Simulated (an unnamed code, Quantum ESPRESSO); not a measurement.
# GaN [001], rock salt: uniaxial strain and lateral response

The c axis is held at a set length while the cell relaxes sideways. How do the lateral strain and the stress follow? The strained cell has c along the load; unstrained it is a = 2.9855 Å, b = 2.9855 Å, c = 4.2221 Å, α = 90.00°, β = 90.00°, γ = 90.00°, with 4 atoms. The symmetry of the cell is held, so distortions that would lower it, which this phase may prefer, aren't tested.

Calculated with Quantum ESPRESSO 7.5, PBEsol, GBRV 1.5 ultrasoft potentials, cutoff 680 eV, Fermi–Dirac smearing 0.02 eV, k-mesh 9×9×7, no spin polarisation, no spin-orbit coupling.

Relaxed positions at 0 %:

```
atom       x       y       z
  Ga  0.0000  0.0000  0.0000
  Ga  0.5000  0.5000  0.5000
   N  0.0000  0.0000  0.5000
   N  0.5000  0.5000  0.0000
```

```
ε_c (%)   a (Å)   c (Å)  ε_a (%)  σ (GPa, tension positive)
     −3  3.0165  4.0954    1.040                      −8.67
     −2  3.0054  4.1376    0.666                      −5.50
      0  2.9858  4.2221    0.011                       0.00
      1  2.9758  4.2643   −0.324                       2.44
      2  2.9671  4.3065   −0.615                       4.60
      3  2.9589  4.3487   −0.890                       6.57
```

**Question.** Fit both responses and give the free strain and the stress at −1 %, a row left out above.

Least squares with y = y0 + y1 ε + y2 ε² (ε in %) gives ε_a = −0.002 + (−0.3216) ε + (0.0083) ε² and σ = 0.01 + (2.536) ε + (−0.118) ε² GPa. The linear terms put the ratio of free to applied strain at −0.322 and the Young modulus at 254 GPa.

At −1 % the free strain comes out as 0.327 %. The run itself gives 0.319 %, so the estimate misses by 0.008 %; the fitted rows themselves lie up to 0.013 % off the law.

The stress comes out as −2.64 GPa. The run itself gives −2.67 GPa, so the estimate misses by 0.03 GPa; the fitted rows themselves lie up to 0.03 GPa off the law.

Along a cube axis ν = C12/(C11 + C12) and Y = (C11 − C12)(C11 + 2C12)/(C11 + C12), so C11 = Y(1 − ν)/[(1 + ν)(1 − 2ν)] = 365 GPa and C12 = 173 GPa.

The negative ε² term means that the crystal stiffens in compression and softens in tension.

The same fit over all rows at other levels or in other programs gives the strain ratio = −0.323 with PBEsol (Quantum ESPRESSO, PseudoDojo) and −0.322 with PBEsol (unnamed code).

Measured cost of this study's runs, whether or not they are used above (PBEsol, GaN), on shared hosts:

| program | run | atoms | k-mesh | cutoff | hardware | runs | wall time |
| --- | --- | --- | --- | --- | --- | --- | --- |
| unnamed code | cell relaxation | 2 | 11×11×11 | 600 eV | 4 threads of Arm Neoverse V1 | 1 | 2.4 s |
| unnamed code | cell relaxation and bands | 4 | 9×9×7 | 600 eV | 4 threads of Arm Neoverse V1 | 7 | 4.8 to 7.9 s each |

[Logs are printed without paths, hosts, clocks, repeated set-up lines and the standing remarks that a program may print on its own settings, such as how far it seeks lower states.]
